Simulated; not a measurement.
# Se on Pt(100), bridge start, 2x2 cell: photoemission fingerprints

Wanted: core-level shifts and unfolded surface bands for Se on Pt(100), bridge start, 2x2 cell. Spin–orbit coupling is left out of the bands throughout.

Method: DFT, PBE, plane-wave PAW, scalar-relativistic; PAW set soft_1.

## 1. The structure

The cell holds 5 atoms: 5 Pt. Cell: a = 2.807 Å, b = 2.807 Å, c = 22.940 Å, α = 90.0°, β = 90.0°, γ = 90.0°. It derives from Pt. Vacuum lies along c.

## 2. The clean face

The clean face is the reference for what the added atoms change.

Input file input.yaml:

```yaml
crystal:
  lattice:
    - [2.8072139213, 0.0, 0.0]
    - [0.0, 2.8072139213, 0.0]
    - [0.0, 0.0, 22.94]
  atoms:
    - { symbol: Pt, position: [0.0, 0.0, 0.673060157] }
    - { symbol: Pt, position: [0.5, 0.5, 0.586530078] }
    - { symbol: Pt, position: [0.0, 0.0, 0.5] }
    - { symbol: Pt, position: [0.5, 0.5, 0.413469922] }
    - { symbol: Pt, position: [0.0, 0.0, 0.326939843] }
kpoints:
  mp_grid: { grid: [14, 14, 1] }
scf:
  occupations: { method: fermi_dirac, width: 0.05 }
  n_extra_bands: 12
hamiltonian:
  xc: pbe
  pseudopotentials: { kind: paw, paw: { folder: soft_1 } }
output:
  forces: true
  write_potential: true
  volumetric_format: []
  dos:
    projected: true
    de: 0.05
    e_range: [-30, 12]
    method: { smearing: { sigma: 0.1, scheme: gaussian } }
efield:
  axis: 3
  dipole_correction: true
relax:
  f_tol: 0.03
  max_steps: 50
  constraints: [{ sites: [2, 3, 4] }]
```

The run is started by

```console
> dft run input.yaml --threads 8 --pin off --max-ram 40960MiB --backend cuda --events-out ev --progress --plain --runs-dir out
```

Numbers of over 12 decimals in the logs are rounded to 6 here.

The program printed:

```text
The last accepted step is kept in <dir> (removed where the run ends without a failure and the disk answers)
scf.n_extra_bands = 12 over 45 filled bands (N_el = 90.0): the run solves 57 bands
Engine: dft, aarch64-unknown-linux-gnu
Pseudopotentials: kind: paw
Pseudopotential: Pt, paw, valence charge 18, recommended cutoff 420 eV (normal), soft_1/Pt.paw
Functional definition: PBE
  parameter kappa = 0.804
  parameter beta = 0.066725
  exchange = pbe_x(kappa = kappa, mu = beta*pi^2/3)
  correlation = pbe_c(beta = beta)
[...]
Crystal: 5 atoms, lattice volume = 180.778 Å³
Basis set: ecut = 420 eV, 3585 PW (Γ), exchange–correlation on 40×40×320 points (8 copies of the dense FFT grid, shifted against one another)
Bands: 57, of which v1, the nominal top of the filled ones, is band 45 counted from 1 (44 counted from 0)
Symmetry: 8 space group operations
k-points: 36 of 196
Non-local potential: Pt, projectors of the file, l = 0: 3, l = 1: 2, l = 2: 2, l = 3: 1
PAW form: soft (Blöchl's): semilocal exchange-correlation on the pseudo side does not see the compensation charge
PAW one-centre angular grid: Pt, 590 points (default); XC on 64 Gauss nodes
Initial density: superposition of atomic densities (neutral atoms: chi_scale 0, normalization atom)
Initial wavefunctions: pseudopotential atomic-orbital guess
[...]
Functional: x = pbe(κ = 0.804, μ = 0.219515), c = pbe(β = 0.066725)
SCF iter   1: F=—  HF=-62623.520063 eV  |F-HF|=—  |Δ(HF+E_count)|=         —  Δρ=5.98e-2  dr2=1.10e1  ethr=3.10e-3  p=0.000 e·Å  D=1.26e-13 V/Å  ΔV_dip=-0.00 eV  dr2_dipole=3.05e-7  V_vac-E_F(+/−)=4.72/4.72 eV  ⟨swp⟩=7.6  Hψ=8549  notcnv=0  defer=25
efield: sawtooth ramp at fractional position 0.9500 (placed from the atoms, in the widest stretch of the axis that holds none; the zero of the levels goes with the place), width 0.1000; the density the first Hamiltonian is built on has a dipole p = 0.000 e·Å; the dipole correction subtracts the counter field D = 1.26e-13 V/Å, which shifts the + side's vacuum level by -0.00 eV against the − side's; the planar-averaged density in the ramp window peaks in size at 3.9e-6 e/Å³
preconditioner: auto → LDOS  [metal: Δε(μ)=0.017 eV  Ē_g=8.151 eV  σ=0.050 eV  W_gap=0.09  n_scr=44 (ndim 8)  ℏωp=19.5 eV  f_vac=0.512  D(μ)=7.82/eV (n_scr^D=72)  β→1.0]
SCF iter   2: F=—  HF=-62623.180917 eV  |F-HF|=—  |Δ(HF+E_count)|=   3.39e-1  Δρ=4.90e-2  dr2=5.05e0  ethr=3.10e-3  p=0.000 e·Å  D=1.89e-5 V/Å  ΔV_dip=-0.00 eV  dr2_dipole=2.12e-6  V_vac-E_F(+/−)=5.84/5.84 eV  ⟨swp⟩=3.0  Hψ=5258  notcnv=0  defer=139
[...]
SCF iter   8: F=-62621.733876 eV  HF=-62621.733890 eV  |F-HF|=1.47e-5  |Δ(HF+E_count)|=   2.16e-5  Δρ=7.12e-5  dr2=1.68e-5  ethr=2.50e-8  p=0.000 e·Å  D=3.49e-8 V/Å  ΔV_dip=-0.00 eV  dr2_dipole=9.02e-12  V_vac-E_F(+/−)=5.69/5.69 eV  ⟨swp⟩=18.7  Hψ=21794  notcnv=0
SCF 1 converged in 8 iterations: F = -62621.733876 eV  dr2 = 1.68e-5
  greatest PAW one-centre occupation: 1.000 electrons in one spin orbital (limit 2), on the Pt atom at site 2 (counted from 0), in its partial waves of l = 0
relax step   1: F+E_penalty+E_count = -62621.73387579 eV  Δ(F+E_penalty+E_count) = +0.000e0 eV  max|allowed force component| = 3.383e-1 eV/Å  Δτ_max = 0.0000 Å  (8 SCF iters, dr2 threshold 2.25e-5 eV, accepted)
[...]
SCF iter   1: F=—  HF=-62621.764649 eV  |F-HF|=—  |Δ(HF+E_count)|=         —  Δρ=1.26e-2  dr2=3.31e0  ethr=3.10e-3  p=0.000 e·Å  D=7.48e-6 V/Å  ΔV_dip=-0.00 eV  dr2_dipole=1.58e0  V_vac-E_F(+/−)=5.64/5.64 eV  ⟨swp⟩=4.1  Hψ=4727  notcnv=0  defer=152
efield: sawtooth ramp at fractional position 0.9500 (handed on by an earlier solve), width 0.1000; the density the first Hamiltonian is built on has a dipole p = 0.000 e·Å; the dipole correction subtracts the counter field D = 7.48e-6 V/Å, which shifts the + side's vacuum level by -0.00 eV against the − side's; the planar-averaged density in the ramp window peaks in size at 1.3e-5 e/Å³
preconditioner: auto → LDOS  [metal: Δε(μ)=0.009 eV  Ē_g=8.508 eV  σ=0.050 eV  W_gap=0.04  n_scr=44 (ndim 8)  ℏωp=19.5 eV  f_vac=0.516  D(μ)=9.28/eV (n_scr^D=82)  β→1.0]
[...]
SCF 2 converged in 8 iterations: F = -62621.723965 eV  dr2 = 1.39e-6
[...]
relax step   2: F+E_penalty+E_count = -62621.72396546 eV  Δ(F+E_penalty+E_count) = +9.910e-3 eV  max|allowed force component| = 5.329e-1 eV/Å  Δτ_max = 0.1629 Å  (8 SCF iters, dr2 threshold 7.15e-6 eV, rejected (line search))
[...]
SCF 3 converged in 10 iterations: F = -62621.743976 eV  dr2 = 1.37e-8
relax step   3: F+E_penalty+E_count = -62621.74397649 eV  Δ(F+E_penalty+E_count) = -1.010e-2 eV  max|allowed force component| = 4.254e-2 eV/Å  Δτ_max = 0.0757 Å  (10 SCF iters, accepted)
[...]
SCF 4 converged in 6 iterations: F = -62621.744106 eV  dr2 = 8.57e-8
relax step   4: F+E_penalty+E_count = -62621.74410617 eV  Δ(F+E_penalty+E_count) = -1.297e-4 eV  max|allowed force component| = 9.934e-4 eV/Å  Δτ_max = 0.0058 Å  (6 SCF iters, accepted)
[...]
SCF converged after 6 iterations
Free energy (F): -62621.744106 eV
Harris-Foulkes:  -62621.744106 eV  (|F-HF|=1.81e-8)
Internal energy: -62621.662939 eV  (E = F + TS)
E sigma→0 (E₀):  -62621.703523 eV
Entropy (-TS):   -0.081167 eV (-16.233 meV/atom)
Fermi energy:    6.376264 eV
Dipole field:    D = 0.000660 V/Å  (p = 0.000659 e·Å, saw-weighted, corrected)
Work function:   Φ+ = 5.6750 eV   Φ− = 5.6902 eV
Levels:          The Fermi level and band energies are counted from a zero that moves with the ramp; work functions are not
--- Per-component energies (eV) ---
  E_band       = -2132.661043
  E_kinetic    = 2978.142664
  E_local      = -125342.366712  (includes V_loc(G=0)·N_el)
  E_nonlocal   = 1019.280446
  E_hartree    = 61074.908434
  E_xc         = -1157.109768
  E_vxc        = -1350.571375  (∫ρ·V_xc dr)
  E_paw        = -47418.850399  (= ΣΔE_a)
  E_vpaw       = -1587.014430  (= ΣTr[D̂ρ^β])
  E_aug_tail   = 0.005812  (compensation charges beyond the density's cutoff)
  E_efield     = 0.000000  (sawtooth field / dipole correction)
  E_vefield    = 0.001041  (∫n·V_field dr)
  E_ewald      = 46224.326585
  E_smearing   = -0.081167  (= −TS)
  E_closure    = -0.000000  (closes the sum)
  Σ components = -62621.744106   (vs F -62621.744106, Δ=0.00e0)
--- Forces (eV/Å), atoms counted from 1 ---
  atom   1  Pt     0.00000000     0.00000000     0.00063147
  atom   2  Pt     0.00000000     0.00000000     0.00099338
  atom   3  Pt     0.00000000     0.00000000    -0.11930265
  atom   4  Pt    -0.00000000     0.00000000    -0.21073739
  atom   5  Pt     0.00000000     0.00000000     0.32845074
  max |Σ_I F_I| component: 3.56e-5 eV/Å
--- Band table (eV; the first three rows and the last of 36) ---
  k-point 0: bands = [... 41 lower, 5.3736, 5.8623, 6.0449, 6.0449, 6.4091, 6.5098, 6.6915, 6.6915, ... 8 higher]
  k-point 1: bands = [... 41 lower, 5.4579, 5.5901, 5.7034, 6.2290, 6.2954, 6.3326, 6.4320, 6.7273, ... 8 higher]
  k-point 2: bands = [... 41 lower, 5.2836, 5.3980, 5.5028, 6.1281, 6.1514, 6.4758, 6.4795, 6.7166, ... 8 higher]
  k-point 35: bands = [... 41 lower, 6.8093, 6.8856, 7.3593, 7.4384, 9.3553, 9.3553, 11.6413, 11.6413, ... 8 higher]
--- Relaxed structure (4 steps of the walk, 3 accepted, 0 SCFs on fresh bases) ---
  F+E_penalty+E_count = -62621.74410617 eV   max|allowed force component| = 9.934e-4 eV/Å
  atoms:
    - { symbol: Pt, position: [0, 0.0, 0.670016] }
    - { symbol: Pt, position: [0.5, 0.5, 0.585752] }
    - { symbol: Pt, position: [0.0, 0.0, 0.500000] }
    - { symbol: Pt, position: [0.5, 0.5, 0.413470] }
    - { symbol: Pt, position: [0.0, 0.0, 0.326939843] }
```

Elapsed: 3.4 s, on 1 × NVIDIA GB200 with 8 threads of Arm Neoverse V2, shared host; peak memory 1.2 GiB; 11 s of CPU time.

Step by step:

| step | energy less that of the first step (eV) | largest force component (eV/Å) |
| --- | --- | --- |
| 1 | 0.0000 | 0.3383 |
| 2 | 0.0099 | 0.5329 |
| 3 | -0.0101 | 0.0425 |
| 4 | -0.0102 | 0.0010 |

Relaxation step 2 was tried and not accepted.

The run keeps the 8 symmetry operations that it works with, so distortions that break them were not tested.

The atoms that moved most (Å):

| atom | dx | dy | dz | length |
| --- | --- | --- | --- | --- |
| Pt1 | 0.000 | 0.000 | -0.070 | 0.070 |
| Pt2 | 0.000 | 0.000 | -0.018 | 0.018 |

The relaxed structure:

```xyz
5
Lattice="2.8072 0.0000 0.0000 0.0000 2.8072 0.0000 0.0000 0.0000 22.9400" Properties=species:S:1:pos:R:3
Pt    0.0000    0.0000   15.3702
Pt    1.4036    1.4036   13.4371
Pt    0.0000    0.0000   11.4700
Pt    1.4036    1.4036    9.4850
Pt    0.0000    0.0000    7.5000
```

Numbers from this step:

```yaml
free_energy: -62621.7441 eV
energy_at_zero_smearing: -62621.7035 eV
smearing_term_ts: 0.08117 eV
fermi_energy: 6.376 eV
symmetry_operations: 8
zero_of_energy: Fermi level
share_of_occupied_states_in_no_projected_shell: 0.013 of the occupied states in the window
dos_at_the_fermi_level: 10.00 states/eV/cell
work_function_upper_face: 5.674 eV
work_function_lower_face: 5.690 eV
```

The DOS has structure finer than the step of the table below, so its rows give means over 1 eV, whole bins alone (the curve runs from -11.1 to 8.68 eV). Peaks (eV: height): total -3.2: 11.5, -2.4: 9.83, -0.9: 10.2, -0.1: 11.8; Pt 5d -3.2: 10.7, -2.4: 9.25, -0.9: 9.44, -0.1: 11.1; Pt 6s -6.3: 1.37, -6.0: 1.38, 4.3: 1.45, 4.7: 1.31; Pt 6p* 6.0: 2.05, 6.4: 1.98, 7.2: 3.27, 8.2: 2.39.

* holds the states left over by the projection beside any projected weight of its own. DOS against E, zero at the Fermi level; means over each step; values in states/eV/cell:

| E (eV) | total | Pt 5d | Pt 6s | Pt 6p* |
| --- | --- | --- | --- | --- |
| -10 | 0.00226 | 0 | 0.00224 | 1.3e-5 |
| -9 | 0.224 | 0.00241 | 0.219 | 0.00208 |
| -8 | 0.530 | 0.0368 | 0.485 | 0.00841 |
| -7 | 1.43 | 0.596 | 0.814 | 0.0179 |
| -6 | 5.01 | 3.85 | 1.11 | 0.0454 |
| -5 | 6.00 | 5.38 | 0.542 | 0.0820 |
| -4 | 6.92 | 6.52 | 0.271 | 0.123 |
| -3 | 8.56 | 8.01 | 0.370 | 0.174 |
| -2 | 8.23 | 7.76 | 0.333 | 0.139 |
| -1 | 8.23 | 7.74 | 0.354 | 0.131 |
| 0 | 7.96 | 7.44 | 0.418 | 0.104 |
| 1 | 1.71 | 0.978 | 0.554 | 0.182 |
| 2 | 1.58 | 0.503 | 0.695 | 0.380 |
| 3 | 1.47 | 0.293 | 0.603 | 0.576 |
| 4 | 1.65 | 0.223 | 0.723 | 0.706 |
| 5 | 1.78 | 0.164 | 0.788 | 0.831 |
| 6 | 1.97 | 0.0769 | 0.359 | 1.53 |
| 7 | 2.91 | 0.0908 | 0.500 | 2.32 |
| 8 | 2.28 | 0.0425 | 0.236 | 2.00 |

This run's widths, added to any smearing of the DOS itself: Gaussian 0.45 eV, Lorentzian 0.05 eV plus 0.05 an eV of depth. Intensity against binding energy, zero at the Fermi level; values in % of the maximum within 13 eV:

| binding energy (eV) | 21.2 eV | 100 eV | 1486.7 eV | 5950 eV | 8047.8 eV |
| --- | --- | --- | --- | --- | --- |
| -1.0 | 1.50 | 1.53 | 1.50 | 1.50 | 1.51 |
| -0.5 | 3.92 | 3.96 | 3.91 | 3.92 | 3.92 |
| 0.0 | 59.8 | 60.3 | 59.8 | 59.9 | 59.9 |
| 0.5 | 96.9 | 98.9 | 96.5 | 96.5 | 96.6 |
| 1.0 | 93.4 | 96.6 | 92.6 | 92.5 | 92.5 |
| 1.5 | 92.0 | 94.5 | 91.3 | 91.1 | 91.1 |
| 2.0 | 88.0 | 90.3 | 87.4 | 87.4 | 87.3 |
| 2.5 | 88.6 | 91.5 | 87.7 | 87.5 | 87.5 |
| 3.0 | 89.5 | 90.5 | 89.4 | 89.4 | 89.5 |
| 3.5 | 93.3 | 93.0 | 93.3 | 93.3 | 93.3 |
| 4.0 | 76.9 | 76.4 | 77.3 | 77.4 | 77.4 |
| 4.5 | 65.4 | 65.3 | 65.5 | 65.7 | 65.8 |
| 5.0 | 62.0 | 61.5 | 62.6 | 63.2 | 63.6 |
| 5.5 | 57.2 | 56.6 | 58.0 | 59.1 | 59.9 |
| 6.0 | 43.2 | 42.7 | 44.3 | 45.9 | 46.9 |
| 6.5 | 22.6 | 22.3 | 23.7 | 25.4 | 26.4 |
| 7.0 | 9.50 | 9.59 | 10.4 | 11.8 | 12.8 |
| 7.5 | 3.92 | 4.11 | 4.61 | 5.79 | 6.53 |
| 8.0 | 2.15 | 2.31 | 2.67 | 3.55 | 4.11 |
| 8.5 | 1.36 | 1.47 | 1.71 | 2.31 | 2.69 |
| 9.0 | 0.954 | 1.04 | 1.22 | 1.67 | 1.96 |
| 9.5 | 0.707 | 0.750 | 0.843 | 1.07 | 1.22 |
| 10.0 | 0.550 | 0.564 | 0.599 | 0.681 | 0.733 |
| 10.5 | 0.449 | 0.456 | 0.475 | 0.518 | 0.545 |
| 11.0 | 0.377 | 0.380 | 0.394 | 0.422 | 0.440 |

The planar mean, electrostatic potential oscillates, so the rows of the table below give means over windows of 2.01 Å about each position, cut where the curve ends. Its maxima inside the range that stand out by 2 % of the span (Å: eV): 8.5: -2.15, 10.5: -2.46, 12.5: -2.75, 14.3: -3.20. Its minima: 7.5: -18.5, 9.5: -19.0, 11.5: -19.1, 13.5: -19.0, 15.3: -18.7.

From the Fermi level. The planar mean, electrostatic potential by z; means over each step:

| z (Å) | planar mean, electrostatic potential (eV) |
| --- | --- |
| 1.00 | 5.69 |
| 3.01 | 5.69 |
| 5.02 | 5.51 |
| 7.03 | -8.33 |
| 9.04 | -11.2 |
| 11.05 | -11.5 |
| 13.06 | -11.6 |
| 15.07 | -11.1 |
| 17.08 | 3.96 |
| 19.09 | 5.67 |
| 21.10 | 5.67 |

The spectra weight each projected shell by its atomic cross section (Dirac–Hartree–Slater) and angular factor, for unpolarised light with the analyser at 54.7° from the beam. Broadening, on top of any smearing of the DOS itself: a Gaussian of 0.45 eV and a Lorentzian of 0.05 eV plus 0.05 times the binding energy (full widths), Fermi edge at 20 K. Each atom is damped by exp[−depth/(λ cos θ)], θ = 30° from the normal, λ from the universal curve. Curves are cut 10 eV under the photon energy, above any shell that the free atom's threshold puts out of reach, or at the lower edge of the window: 11.2 eV at 21.2 eV, 11.2 eV at 100 eV, 11.2 eV at 1486.7 eV, 11.2 eV at 5950 eV and 11.2 eV at 8047.8 eV. Dipole terms alone, which is rough above 3 keV; no background, satellites or final-state effects.

Share of each shell in the spectrum's area (%), by photon energy:

| shell | 21.2 eV | 100 eV | 1486.7 eV | 5950 eV | 8047.8 eV |
| --- | --- | --- | --- | --- | --- |
| Pt 6s | 0.2 | 0.6 | 1.3 | 3.0 | 4.1 |
| Pt 5d | 99.7 | 99.4 | 98.7 | 96.9 | 95.7 |

Cross sections used, in Mb an electron:

| shell | 21.2 eV | 100 eV | 1486.7 eV | 5950 eV | 8047.8 eV |
| --- | --- | --- | --- | --- | --- |
| Pt 6s | 0.067 | 0.0087 | 2.6e-4 | 2.4e-5 | 1.4e-5 |
| Pt 5d | 3.6 | 0.15 | 0.0022 | 8.3e-5 | 3.4e-5 |

At the Fermi level the DOS is 10.00 states/eV a cell, and on the broadened curves Pt 5d holds 94 % of the total there.

[end of part 1 of 4]

[Logs are printed without paths, hosts, clocks, repeated set-up lines and the standing remarks that a program may print on its own settings, such as how far it seeks lower states.]

[Hosts, paths, dates, database ids (printed as entryN), source tags and the programs' standing remarks are cut or masked in the printed files.]

[Maps of the electrostatic potential energy from the program leave out the sawtooth potential of an applied field or a dipole correction, so their vacuum need not be flat; work functions include it.]
